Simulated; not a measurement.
**CuSe in the rock-salt structure: does it carry moments?**

Aim: find out whether CuSe in the rock-salt structure keeps magnetic moments.

Main program and level: unnamed code; LDA with U = 4.8 eV on Cu d; plane waves, collinear spin, no spin–orbit coupling.

## 1. The structure

Symmetry: Fm-3m, No. 225, cubic system. The conventional cell has a = 5.077 Å, b = 5.077 Å, c = 5.077 Å, α = 90.00°, β = 90.00°, γ = 90.00°. Cu has 6 Se at 2.54 Å nearest. Nearest to Se lie 6 Cu at 2.54 Å. rocksalt prototype, lattice guessed from radii. Farther neighbours and most contacts between anions are not listed.

This cell was built for the study (rocksalt prototype, lattice guessed from radii), not taken from an experiment; the compound need not form in this structure.

The cell was relaxed beforehand under PBEsol with U = 6 eV on Cu d, from parallel moments.

## 2. A first run with parallel moments

One run in the crystal's own cell, under LDA with U = 4.8 eV on Cu d, shows which elements keep a moment. Transition or f elements with 0.3 μB or more enter the spin model; moments induced on other atoms do not.

The input, input.yaml:

```yaml
crystal:
  lattice:
    - [0.0, 2.5384081008, 2.5384081008]
    - [2.5384081008, 0.0, 2.5384081008]
    - [2.5384081008, 2.5384081008, 0.0]
  atoms:
    - { symbol: Cu, position: [0.0, 0.0, 0.0], spin: 1.0 }
    - { symbol: Se, position: [0.5, 0.5, 0.5] }
magnetization:
  spin_polarized: true
kpoints:
  mp_grid: { grid: [9, 9, 9] }
hamiltonian:
  xc: lda
  hubbard: { sites: [{ species: Cu, l: d, u_eff: 4.8 }] }
scf:
  occupations: { method: fermi_dirac, width: 0.05 }
output:
  eigenvalues: true
```

On the command line:

```
$ dft run input.yaml --threads 1 --pin off --max-ram 3072MiB --backend cpu --events-out ev --progress --plain --runs-dir out
```

Numbers of over 12 decimals in the logs are rounded to 6 here.

The log of the run:

```text
Cu: projections on atomic orbitals take those of the free atom [Ne] 3s2 3p6 3d10 4s1, of charge +0.00 (hamiltonian.pseudopotentials.projection_atoms); the dataset's partial waves leave at most 2.0e-6 of an orbital's norm unspanned inside its sphere
Se: projections on atomic orbitals take those of the free atom [Ar] 3d10 4s2 4p4, of charge +0.00 (hamiltonian.pseudopotentials.projection_atoms); the dataset's partial waves leave at most 2.3e-6 of an orbital's norm unspanned inside its sphere
Engine: dft, x86_64-unknown-linux-gnu
Pseudopotentials: kind: paw
Pseudopotential: Cu, paw, valence charge 19, recommended cutoff 420 eV (normal), Cu.paw
Pseudopotential: Se, paw, valence charge 16, recommended cutoff 420 eV (normal), Se.paw
Functional definition: SPW92
  exchange = slater_x
  correlation = pw_c
Crystal: 2 atoms, lattice volume = 32.713 Å³
Basis set: ecut = 420 eV, 609 PW (Γ)
Bands: 22, of which v1, the nominal top of the filled ones, is band 18 counted from 1 (17 counted from 0)
Symmetry: 48 space group operations
Space group: Fm-3m (ITA 225), of the structure as read, at distance tolerance 3.2e-5 Å
Magnetic group: BNS 225.116 (UNI 1618), of the structure as read, at distance tolerance 3.2e-5 Å
k-points: 35 of 729
Non-local potential: Cu, projectors of the file, l = 0: 3, l = 1: 2, l = 2: 3, l = 3: 1
Non-local potential: Se, projectors of the file, l = 0: 2, l = 1: 2, l = 2: 3, l = 3: 1
PAW form: soft (Blöchl's): semilocal exchange-correlation on the pseudo side does not see the compensation charge
PAW frozen core: Cu, regenerated for the run's functional, and the local potential with it (the file was generated under x = pbe(κ = 0.804, μ = 0.219515), c = pbe(β = 0.066725))
PAW frozen core: Se, regenerated for the run's functional, and the local potential with it (the file was generated under x = pbe(κ = 0.804, μ = 0.219515), c = pbe(β = 0.066725))
PAW one-centre angular grid: Cu, 590 points (default); XC on 64 Gauss nodes
PAW one-centre angular grid: Se, 590 points (default); XC on 64 Gauss nodes
Initial density: superposition of atomic densities (chi_scale 0.1, normalization cell)
Starting moments: Σ|m| = 1 μB on 1 of 2 sites
Initial wavefunctions: pseudopotential atomic-orbital guess
Functional: x = slater, c = lda
SCF iter   1: F=—  HF=-11938.916412 eV  |F-HF|=—  |Δ(HF+E_count)|=         —  Δρ=1.25e-1 (↑1.25e-1 ↓1.60e-2)  dr2=4.21e0  dr2_m=1.07e0  M=0.310 μB ∫|m|=0.335 μB  β_m=0.30  ethr=3.10e-3  ⟨swp⟩=5.0  Hψ=6416  notcnv=0
preconditioner: auto → Kerker (q_TF=auto, 2.759 Å⁻¹)  [metal: Δε(μ)=0.031 eV  Ē_g=10.946 eV  σ=0.050 eV  W_gap=0.15  n_scr=14 (ndim 8)  ℏωp=26.8 eV  f_vac=0.000  D(μ)=1.33/eV (n_scr^D=14)]
[...]
SCF iter  13: F=—  HF=-11938.484807 eV  |F-HF|=—  |Δ(HF+E_count)|=   6.05e-8  Δρ=7.11e-6 (↑6.83e-6 ↓7.11e-6)  dr2=1.57e-8  dr2_m=9.84e-9  M=0.000 μB ∫|m|=0.000 μB  β_m=0.86  ethr=2.86e-10  ⟨swp⟩=1.2  Hψ=4608  notcnv=0
iter 14 did not close the SCF: its close was put off for a magnetic moment that had not settled (scf_convergence_deferred on its scf_iter line)
SCF iter  14: F=-11938.484807 eV  HF=-11938.484807 eV  |F-HF|=8.11e-10  |Δ(HF+E_count)|=   1.39e-8  Δρ=3.59e-6 (↑3.59e-6 ↓3.50e-6)  dr2=4.78e-9  dr2_m=1.16e-9  M=0.000 μB ∫|m|=0.000 μB  β_m=0.88  ethr=4.50e-11  ⟨swp⟩=3.5  Hψ=3811  notcnv=0
SCF iter  15: F=-11938.484807 eV  HF=-11938.484807 eV  |F-HF|=3.64e-12  |Δ(HF+E_count)|=   2.19e-9  Δρ=1.92e-7 (↑1.18e-7 ↓1.92e-7)  dr2=4.78e-12  dr2_m=5.81e-12  M=-0.000 μB ∫|m|=0.000 μB  ethr=1.37e-11  ⟨swp⟩=1.0  Hψ=4319  notcnv=0
SCF 1 converged in 15 iterations: F = -11938.484807 eV  dr2 = 4.78e-12
[...]
WARN: the starting moments were not kept: the SCF closed with an absolute magnetisation of 1.8e-6 μB, where they sum to 1 μB in size (1 site). That is at most 0.1 of that sum. Measured as dr2_m measures the in/out step, that magnetisation stands 1.7e-12 eV from none, at or under the dr2_threshold of 1.0e-7 eV: it is no larger than a step whose dr2_m would equal this threshold. The system may hold no moment; this SCF  [...]
SCF converged after 15 iterations
Magnetization: -0.0000 μB (17.5000 up, 17.5000 down)
Absolute magnetization: 0.0000 μB (∫|ρ↑−ρ↓|, with the PAW one-centre terms)
Spin contamination: 0.0000 ħ² per cell (⟨S²⟩ above its minimum at these occupations)
Per-site moments (μB) at R_I (Å): [(-4.611677282682856e-7, 1.04709334158), (-8.029176045477822e-7, 1.04709334158)]
Free energy (F): -11938.484807 eV
Harris-Foulkes:  -11938.484807 eV  (|F-HF|=3.64e-12)
Internal energy: -11938.473232 eV  (E = F + TS)
E sigma→0 (E₀):  -11938.479020 eV
Entropy (-TS):   -0.011575 eV (-5.787 meV/atom)
Fermi energy:    12.158974 eV
--- Per-component energies (eV) ---
  E_band       = -769.279808
  E_kinetic    = 420.507007
  E_local      = -6696.274002  (includes V_loc(G=0)·N_el)
  E_nonlocal   = -183.766623
  E_hartree    = 3090.637675
  E_xc         = -191.787217
  E_vxc        = -212.880338  (∫ρ·V_xc dr)
  E_hubbard    = 0.518666  (on-site DFT+U / exact-exchange correction)
  E_vhub       = -22.419505  (the Hubbard potential's part of the band-sum identity)
  E_paw        = -3429.528265  (= ΣΔE_a)
  E_vpaw       = -255.721306  (= ΣTr[D̂ρ^β])
  E_aug_tail   = -0.000354  (compensation charges beyond the density's cutoff)
  E_ewald      = -4951.447140
  E_core_change = 2.667022  (= ΣΔE_core)
  E_smearing   = -0.011575  (= −TS)
  E_closure    = 0.000000  (closes the sum)
  Σ components = -11938.484807   (vs F -11938.484807, Δ=0.00e0)
--- Band table (eV; the first three rows and the last of 70) ---
  k-point 0 ↑: bands = [... 14 lower, 7.9849, 11.9509, 11.9509, 11.9509, 15.3245, 22.1572, 22.1572, 22.1572]
  k-point 1 ↑: bands = [... 14 lower, 7.9113, 10.8916, 12.1085, 12.1085, 16.3182, 21.1177, 22.0446, 22.0446]
  k-point 2 ↑: bands = [... 14 lower, 7.9682, 9.4558, 12.4893, 12.4893, 17.2310, 20.7252, 20.7401, 20.7401]
  k-point 34 ↓: bands = [... 14 lower, 8.5266, 9.0788, 9.1737, 10.0455, 17.1118, 19.8022, 20.8025, 22.3667]
Occupation matrices written to <dir>
```

Elapsed: 4.8 s, on 1 thread of Intel Xeon Platinum 8375C at 2.90GHz (Ice Lake), shared host; peak memory 0.39 GiB.

Reading the cycles: dr2 is the Hartree energy of the density residual (eV), the measure of convergence; HF is the Harris–Foulkes estimate of the energy, which meets the free energy F at convergence.

No atom keeps a moment above 0.05 μB.

The run ends non-magnetic; no element reaches 0.3 μB.

## 3. Parallel start

The parallel start is run again with a narrower occupation width, which is kinder to small moments.

Edit input.yaml of step 2 so:

```diff
@@ -16,3 +16,3 @@
 scf:
-  occupations: { method: fermi_dirac, width: 0.05 }
+  occupations: { method: fermi_dirac, width: 0.04 }
 output:
```

The log of the run:

```text
[...]
Crystal: 2 atoms, lattice volume = 32.713 Å³
Basis set: ecut = 420 eV, 609 PW (Γ)
Bands: 22, of which v1, the nominal top of the filled ones, is band 18 counted from 1 (17 counted from 0)
[... 1 set-up line left out ...]
[...]
k-points: 35 of 729
[...]
Starting moments: Σ|m| = 1 μB on 1 of 2 sites
[...]
SCF iter   1: F=—  HF=-11938.914482 eV  |F-HF|=—  |Δ(HF+E_count)|=         —  Δρ=1.25e-1 (↑1.25e-1 ↓1.59e-2)  dr2=4.22e0  dr2_m=1.08e0  M=0.308 μB ∫|m|=0.333 μB  β_m=0.30  ethr=3.10e-3  ⟨swp⟩=4.9  Hψ=6484  notcnv=0
[...]
SCF iter  15: F=-11938.482579 eV  HF=-11938.482579 eV  |F-HF|=0.00e0  |Δ(HF+E_count)|=   2.81e-9  Δρ=3.82e-7 (↑1.94e-7 ↓3.82e-7)  dr2=2.59e-11  dr2_m=1.91e-11  M=-0.000 μB ∫|m|=0.000 μB  ethr=3.55e-11  ⟨swp⟩=1.0  Hψ=4299  notcnv=0
SCF 1 converged in 15 iterations: F = -11938.482579 eV  dr2 = 2.59e-11
[...]
SCF converged after 15 iterations
Magnetization: -0.0000 μB (17.5000 up, 17.5000 down)
Absolute magnetization: 0.0000 μB (∫|ρ↑−ρ↓|, with the PAW one-centre terms)
[...]
Per-site moments (μB) at R_I (Å): [(-1.4605566550900189e-6, 1.04709334158), (-2.6485117397228343e-6, 1.04709334158)]
Free energy (F): -11938.482579 eV
[...]
Internal energy: -11938.473993 eV  (E = F + TS)
E sigma→0 (E₀):  -11938.478286 eV
Entropy (-TS):   -0.008586 eV (-4.293 meV/atom)
Fermi energy:    12.156040 eV
[...]
--- Band table (eV; the first three rows and the last of 70) ---
  k-point 0 ↑: bands = [... 14 lower, 7.9845, 11.9510, 11.9510, 11.9510, 15.3245, 22.1571, 22.1571, 22.1571]
  k-point 1 ↑: bands = [... 14 lower, 7.9109, 10.8917, 12.1086, 12.1086, 16.3183, 21.1177, 22.0445, 22.0445]
  k-point 2 ↑: bands = [... 14 lower, 7.9678, 9.4557, 12.4893, 12.4893, 17.2310, 20.7252, 20.7401, 20.7401]
  k-point 34 ↓: bands = [... 14 lower, 8.5262, 9.0785, 9.1735, 10.0453, 17.1118, 19.8022, 20.8026, 22.3667]
Occupation matrices written to <dir>
```

It took 3.5 s on 1 thread; peak memory 0.39 GiB.

No atom keeps a moment above 0.05 μB.

The run ends non-magnetic.

## 4. Compensated q=(0,0,1/2) +− start

Some crystals lose a parallel moment but keep an opposed one, so this pattern is tried.

input.yaml, the sections that differ from step 3:

```yaml
crystal:
  lattice:
    - [0.0, 2.5384081008, 2.5384081008]
    - [2.5384081008, 0.0, 2.5384081008]
    - [5.0768162015, 5.0768162015, 0.0]
  atoms:
    - { symbol: Cu, position: [0.0, 0.0, 0.0], spin: 1.0 }
    - { symbol: Cu, position: [0.0, 0.0, 0.5], spin: -1.0 }
    - { symbol: Se, position: [0.5, 0.5, 0.25] }
    - { symbol: Se, position: [0.5, 0.5, 0.75] }
kpoints:
  mp_grid: { grid: [10, 10, 5] }
output:
  eigenvalues: true
  write_density: true
  write_potential: true
  elf: true
  volumetric_format: npy
# magnetization, hamiltonian, scf: as in step 3
```

The log of the run:

```text
[...]
Crystal: 4 atoms, lattice volume = 65.425 Å³
Basis set: ecut = 420 eV, 1237 PW (Γ)
Bands: 44, of which v1, the nominal top of the filled ones, is band 35 counted from 1 (34 counted from 0)
Symmetry: 12 space group operations
[...]
k-points: 58 of 500
[...]
Starting moments: Σ|m| = 2 μB on 2 of 4 sites
[...]
k-point 1 ↑: bands = [... 31 lower, 11.0522, 12.0826, 12.0826, 13.1306, 13.1306, 16.1769, 16.5689, 18.8466, ... 5 higher]
  k-point 2 ↑: bands = [... 31 lower, 9.6885, 12.4052, 12.4052, 12.7969, 12.7969, 17.0432, 17.1685, 19.7578, ... 5 higher]
  k-point 57 ↓: bands = [... 31 lower, 9.1851, 9.4350, 9.4922, 10.2327, 12.3315, 16.3734, 17.3065, 19.3836, ... 5 higher]
Occupation matrices written to <dir>
[key lines of the parts left out:]
SCF converged after 14 iterations
Magnetization: 0.0000 μB (35.0000 up, 35.0000 down)
Free energy (F): -23877.000149 eV
Fermi energy:    12.222627 eV
```

It took 11 s on 1 thread; peak memory 0.58 GiB.

No atom keeps a moment above 0.05 μB.

The run ends non-magnetic.

## 5. Compensated q=(0,1/2,1/2) +− start

Some crystals lose a parallel moment but keep an opposed one, so this pattern is tried.

This run holds the same structure in another cell (b 3.590 → 7.180 Å, c 7.180 → 6.218 Å, α 60.0 → 30.0°, β 60.0 → 54.7°).

input.yaml, the sections that differ from step 4:

```yaml
crystal:
  lattice:
    - [0.0, 2.5384081008, 2.5384081008]
    - [5.0768162015, 0.0, 5.0768162015]
    - [5.0768162015, 2.5384081008, 2.5384081008]
  atoms:
    - { symbol: Cu, position: [0.0, 0.0, 0.0], spin: 1.0 }
    - { symbol: Cu, position: [0.0, 0.5, 0.0], spin: -1.0 }
    - { symbol: Se, position: [0.5, 0.0, 0.5] }
    - { symbol: Se, position: [0.5, 0.5, 0.5] }
kpoints:
  mp_grid: { grid: [9, 9, 9] }
output:
  eigenvalues: true
# magnetization, hamiltonian, scf: as in step 4
```

The log of the run:

```text
[...]
k-point 1 ↑: bands = [... 31 lower, 9.6056, 10.1484, 10.8895, 12.1043, 12.1074, 13.9114, 16.3171, 18.7309, ... 5 higher]
  k-point 2 ↑: bands = [... 31 lower, 9.4568, 10.3492, 11.0918, 12.4863, 12.4890, 15.3029, 17.2303, 19.6885, ... 5 higher]
  k-point 74 ↓: bands = [... 31 lower, 9.0836, 9.1580, 9.1758, 10.0475, 10.1616, 16.9631, 17.1119, 19.8038, ... 5 higher]
Occupation matrices written to <dir>
[key lines of the parts left out:]
SCF converged after 15 iterations
Magnetization: 0.0000 μB (35.0000 up, 35.0000 down)
Free energy (F): -23876.976870 eV
Fermi energy:    12.132395 eV
```

Wall time 15 s (1 thread); peak memory 0.65 GiB.

No atom keeps a moment above 0.05 μB.

The run ends non-magnetic.

## 6. Summary of results

```yaml
start_parallel: non-magnetic
start_compensated_q_0_0_1_over_2: non-magnetic
start_compensated_q_0_1_over_2_1_over_2: non-magnetic
```

In words: CuSe in the rock-salt structure keeps no moment at this level from any start that finished. In an undistorted cell degenerate orbitals stay equally filled, which can quench a moment that a distorted cell would keep. The cell was built from a prototype and relaxed; a distortion that needs a larger cell, or another structure that the compound may prefer, is not captured.

[Logs and program files are shortened in this print: banners, set-up blocks, solver, clock and traceback lines can be left out without a mark of their own.]

[Logs are printed without paths, hosts, clocks, repeated set-up lines and the standing remarks that a program may print on its own settings, such as how far it seeks lower states.]

[Hosts, paths, dates, database ids (printed as entryN), source tags and the programs' standing remarks are cut or masked in the printed files.]

[Where a cell is said to come from a database of computed structures, the database is the Materials Project.]
